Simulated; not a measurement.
**The antimonene bilayer (AB) between two gates**

The cell holds 4 atoms: 4 Sb. Cell: a = 4.132 Å, b = 4.132 Å, c = 41.688 Å, α = 90.0°, β = 90.0°, γ = 120.0°. Regions: layer 1: antimonene, 2 atoms (2 Sb); layer 2: antimonene, 2 atoms (2 Sb). Vacuum lies along c.

* method: plane-wave DFT, PBEsol-D3(BJ), built-in PAW (and 1 further level or step)
* program: unnamed code
* settings of one run: cutoff 420 eV, 42×42×1 k-mesh, Fermi-Dirac occupations, smearing width 0.02585 eV, 2 layers, stack antimonene bilayer (AB), gates two, opposite, displacement field 0, distance from the layer to a gate 4.5 Å
* cost: 8 runs, 34 min in all on 4 threads of Arm Neoverse V1, shared host (the runs of this entry)
* notes: The program’s warnings: xc potential rough in thin density. Spin-orbit coupling is left out, which matters for the bands of elements this heavy.
* gap with uncharged gates: none
* electrostatic distance between the gates: 6.49 Å
* geometric distance between the gates: 14.4 Å
* gap at 4.34 V/nm: none

The stack has no gap, with or without a field of 4.3 V/nm. The layers screen the field: the voltage is that of a vacuum gap 7.9 Å narrower than the real distance.

[Hosts, paths, dates, database ids (printed as entryN), source tags and the programs' standing remarks are cut or masked in the printed files.]

[Maps of the electrostatic potential energy from the program leave out the sawtooth potential of an applied field or a dipole correction, so their vacuum need not be flat; planar profiles and work functions include it.]
